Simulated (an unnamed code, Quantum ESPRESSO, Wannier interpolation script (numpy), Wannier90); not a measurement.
# honeycomb Ge sheet capped with H on both sides: spin Hall conductivity from Wannier functions, part 2 of 2

Wanted: a Wannier model of honeycomb Ge sheet capped with H on both sides with spin–orbit coupling and its spin Hall conductivity.

unnamed code; PBE, plane waves, spinors with spin–orbit coupling; Wannier interpolation.

So far. Step 5 (Topological invariants): The Z₂ index is 0: no edge states are protected by time reversal. Step 6 (Overlaps and projections): The run wrote the overlaps, projections and energies for the next step.

**7. Sums over the zone**

Level of this step: Wannier interpolation of PBE plane-wave DFT on spinors with spin-orbit coupling, norm-conserving fully relativistic potentials; rigid bands, intrinsic parts (Wannier interpolation script (numpy)).

The spin Berry curvature peaks sharply where spin–orbit coupling splits states near the Fermi energy, so the sum is repeated on finer meshes, and a temperature smooths the occupation step.

A script picks the subspace from the projections, lowers the spread by a short descent, and takes spin and orbital operators from the orthonormalised projections. Pairs of states closer than 0.02 eV are damped in the spin and orbital sums (the key broadening serves the optics alone). Meshes are rounded to multiples of the Wannier mesh, and the results are averaged over the point group, which imposes its zeros and equalities. The tops of the windows are set anew from the energies on the Wannier mesh. The cell holds 16.5 Å along the normal, vacuum included. Logs give S/cm of that cell; tables and results give the sheet's conductance, and components with a current or field along the normal have no meaning.

The input, berry.in:

```
seed = w
model = projections
fermi_energy = -1.58691
temperature = 300
threads = 4
meshes = 48 48 1  100 100 1  148 148 1
reduce_mesh = true
outer_window = -13.33 9.83
frozen_window = -13.33 1.87
subspace_iterations = 15
spread_steps = 150
start = atomic
broadening = 0.2
bands_file = bands.tsv
path = 0 0 0  0.5 0 0  0.33333333 0.33333333 0  0 0 0
check_window = 1.96
```

Started as:

```sh
python berry.py berry.in
```

Numbers of over 12 decimals in the logs are rounded to 6 here.

Log:

```text
Wannier interpolation of Berry-phase quantities

 bands 70, functions 20, k-points 16 (4 4 1), neighbours 8
 states in the outer window: 42 to 48; frozen: 10 to 14
 subspace: Omega_I = 33.3679 A^2 after 15 iterations; least singular value of the projections 2.20e-01; spread descent 32 steps; share on the trial orbitals 0.9737
 total spread 39.6094 A^2
   n      centre (A)                     spread (A^2)
   1    0.0000    2.9317    8.8991     2.0424
   2    0.0000    2.9317    8.8991     2.0424
   3    2.0351    0.5931    7.6209     2.0424
   4    2.0351    0.5931    7.6209     2.0424
   5    0.0000    2.3549    7.7903     1.9109
   6    0.0000    2.3549    7.7903     1.9109
[...]
sums are averaged over 24 operations of the point group (12 with time reversal)

 bands on the path within 1.96 eV of the Fermi level: miss against the run's own, r.m.s. 89.6 meV, largest 265 meV (200 levels)
 model ready after 1 s

 anomalous Hall conductivity at the Fermi level (S/cm)
   mesh            T = 0: yz          zx          xy    |  T: yz          zx          xy       seconds   points summed
   48   48    1          0.0         0.0         0.0  |         0.0         0.0         0.0       0.5      2304
  100  100    1          0.0         0.0         0.0  |         0.0         0.0         0.0       0.3      1040
  148  148    1          0.0         0.0         0.0  |         0.0         0.0         0.0       0.4      2128
 mesh 48 48 1: spin Hall z:xy x:yz y:zx      -0.4      -0.4      -0.5; orbital    -236.1      -9.2    -243.5; Nernst   0.000   0.000   0.000
 mesh 100 100 1: spin Hall z:xy x:yz y:zx      -1.1      -0.4      -0.5; orbital    -249.0      -9.5    -249.3; Nernst   0.000   0.000   0.000
 mesh 148 148 1: spin Hall z:xy x:yz y:zx      -1.1      -0.4      -0.5; orbital    -249.1      -9.5    -249.4; Nernst   0.000   0.000   0.000
 largest part removed by the averaging on the shifted mesh 48 48 1 (noise of model and mesh): ahc 0, shc 0, ohc 3

 at the Fermi level, T = 300 K: states below 10.000, density of states 0.000 /eV a cell
[...]
plasma energies xx yy zz (eV):    0.000    0.000    0.000
[...]
spin Hall conductivity ((hbar/e) S/cm); rows current, columns field
   x         0.2        0.0        0.0
             0.0       -0.2       -0.4
             0.0        0.5        0.0
   y         0.0       -0.2        0.4
            -0.2        0.0        0.0
            -0.5        0.0        0.0
   z         0.0       -1.1        0.0
             1.1        0.0        0.0
             0.0        0.0        0.0
 orbital (atom-centred) Hall conductivity ((hbar/e) S/cm); rows current, columns field
   x        10.8        0.0        0.0
             0.0      -10.8       -9.5
             0.0      249.4        0.0
   y         0.0      -10.8        9.5
           -10.8        0.0        0.0
          -249.4        0.0        0.0
   z         0.0     -249.1        0.0
           249.1        0.0        0.0
             0.0        0.0        0.0
[...]
done after 2 s
```

It took 2.1 s on 4 threads of Arm Neoverse V2, shared host; peak memory 0.11 GiB; 5 s of CPU time.

The model misses the run's bands near the Fermi energy by more than 50 meV r.m.s. or 400 meV, so its sums are not taken as properties.

This step gave:

```
least singular value of the projections            : 0.2195
miss along the path near the Fermi energy, r.m.s.  : 0.08957 eV
miss along the path near the Fermi energy, largest : 0.2652 eV
```

**8. Another try**

This run tests a mistake that is easy to make.

The input, berry.in:

```
seed = w
model = projections
fermi_energy = -1.58691
temperature = 300
threads = 4
meshes = 48 48 1  100 100 1
reduce_mesh = true
subspace_iterations = 15
spread_steps = 150
start = atomic
broadening = 0.2
outer_window = -13.33 -0.59
frozen_window = -13.33 -1.59
bands_file = bands.tsv
path = 0 0 0  0.5 0 0  0.33333333 0.33333333 0  0 0 0
check_window = 1.96
```

Started as:

```sh
python berry.py berry.in
```

Log:

```text
Wannier interpolation of Berry-phase quantities

 bands 70, functions 20, k-points 16 (4 4 1), neighbours 8
 states in the outer window: 10 to 12; frozen: 10 to 10
 Error: fewer states in the outer window than functions at some k-point
```

Wall time 0.43 s (4 threads); peak memory 0.11 GiB.

The run ended with an error.

The program's message: “Error: fewer states in the outer window than functions at some k-point”

The change that led to it: outer_window = "-13.33 -0.59" and frozen_window = "-13.33 -1.59".

The subspace is picked from the outer window, which must hold at least as many states as functions at every k-point. Its top has to go up.

**9. Another try**

This run tests a mistake that is easy to make.

The input, input.yaml:

```yaml
crystal:
  lattice:
    - [4.0701383368, -2.726e-07, 0.0]
    - [-2.0350689323, 3.5248433329, 0.0]
    - [0.0, 0.0, 16.52]
  atoms:
    - { symbol: Ge, position: [0.3333333333, 0.6666666667, 0.5222503954] }
    - { symbol: Ge, position: [0.6666666667, 0.3333333333, 0.4777496046] }
    - { symbol: H, position: [0.3333333333, 0.6666666667, 0.6161576139] }
    - { symbol: H, position: [0.6666666667, 0.3333333333, 0.3838423861] }
kpoints:
  mp_grid: { grid: [6, 6, 1] }
scf:
  occupations: { method: fermi_dirac, width: 0.05 }
  n_extra_bands: 12
  max_iter: 120
  lower_state_search: "off"
hamiltonian:
  xc: pbe
  pseudopotentials: { kind: nc_fr }
magnetization:
  noncollinear: true
  spin_orbit: true
basis:
  ecutwfc: 850.0
checkpoint:
  read: ck
  post_process_only: true
output:
  wannier:
    kmesh: [2, 2, 1]
    projections:
      - { species: Ge, l: s, shell: 4 }
      - { species: Ge, l: p, shell: 4 }
      - { species: H, l: s, shell: 1 }
    seedname: w
    disentanglement:
      window: [-13.33, 10.12]
      frozen_window: [-13.33, 1.87]
      conv_tol: 1.0e-07
      mix: 1.0
    minimise: true
    stability_check: false
    conv_tol: 1.0e-05
    max_iter: 1500
    write_tb: true
```

Started as:

```sh
dft run input.yaml --threads 4 --pin off --max-ram 10240MiB --backend cpu --events-out ev --progress --plain --runs-dir out
```

Log:

```text
[...]
Crystal: 4 atoms, lattice volume = 237.006 Å³
Basis set: ecut = 850 eV, 13423 PW (Γ)
Bands: 42, of which v1, the nominal top of the filled ones, is band 30 counted from 1 (29 counted from 0)
Symmetry: 12 space group operations + 12 with time reversal
[...]
k-points: 7 of 36
Projection manifold: j_resolved (fully-relativistic pseudo-atomic orbitals)
[...]
SCF 1: post-processed at a frozen density
[...]
post-processed at a frozen density (a non-self-consistent diagonalisation pass)
[...]
Magnetization: |M| = 0.0000 μB,  M = (+0.0000, +0.0000, +0.0000) μB
Absolute magnetization: 0.0000 μB (∫|m|)
  site 0: m = (+0.0000, +0.0000, +0.0000) μB, |m| = 0.0000 μB  (R = 0.64 Å)
  site 1: m = (+0.0000, +0.0000, +0.0000) μB, |m| = 0.0000 μB  (R = 0.64 Å)
  site 2: m = (+0.0000, +0.0000, +0.0000) μB, |m| = 0.0000 μB  (R = 0.64 Å)
  site 3: m = (+0.0000, +0.0000, +0.0000) μB, |m| = 0.0000 μB  (R = 0.64 Å)
Free energy (F): -4891.190658 eV
[...]
Internal energy: -4891.190652 eV  (E = F + TS)
E sigma→0 (E₀):  -4891.190655 eV
Entropy (-TS):   -0.000006 eV (-0.001 meV/atom)
Fermi energy:    -1.586325 eV
[...]
--- Band table (eV; the first three rows and the last of 7) ---
  k-point 0: bands = [... 26 lower, -2.2332, -2.2332, -2.0462, -2.0462, -1.1276, -1.1276, 1.7042, 1.7042, ... 8 higher]
  k-point 1: bands = [... 26 lower, -4.1291, -4.1291, -2.6447, -2.6447, 0.2518, 0.2518, 1.9029, 1.9029, ... 8 higher]
  k-point 2: bands = [... 26 lower, -4.7394, -4.7394, -3.3486, -3.3486, -0.0621, -0.0621, 2.0972, 2.0972, ... 8 higher]
  k-point 6: bands = [... 26 lower, -5.1627, -5.1627, -5.1274, -5.1274, 2.2383, 2.2383, 2.4272, 2.4272, ... 8 higher]
Wannier search: line search 1 of at most 1500: gauge-dependent spread (as the search counts it) 10.4550355 Å², largest recent change 2.3e0 Å² against conv_tol 1.0e-5 Å², 0 stops escaped
```

Run time: 41 s. Hardware: 4 threads; peak memory 2 GiB.

The run finished. A setting was moved off its sound value on purpose, so it serves as a test and not as the result.

The fault put into the input: a mesh of two points an axis.

Two points an axis resolve hoppings to the nearest cells alone, so the interpolation fails between the points. The mesh has to be finer.

**10. Summary of results**

```
Hall conductivities : none obtained
```

In words: No Hall value is taken from this chain: the model missed its limits, as told above.

[Logs and program files are shortened in this print: banners, set-up blocks, solver, clock and traceback lines can be left out without a mark of their own.]

[Logs are printed without paths, hosts, clocks, repeated set-up lines and the standing remarks that a program may print on its own settings, such as how far it seeks lower states.]

[Hosts, paths, dates, database ids (printed as entryN), source tags and the programs' standing remarks are cut or masked in the printed files.]

[Where a cell is said to come from a database of computed structures, the database is the Materials Project.]

[Lattice constants of own cells that a recipe calls measured were typed without a cited source.]

[This study's Quantum ESPRESSO runs used version 7.5.]
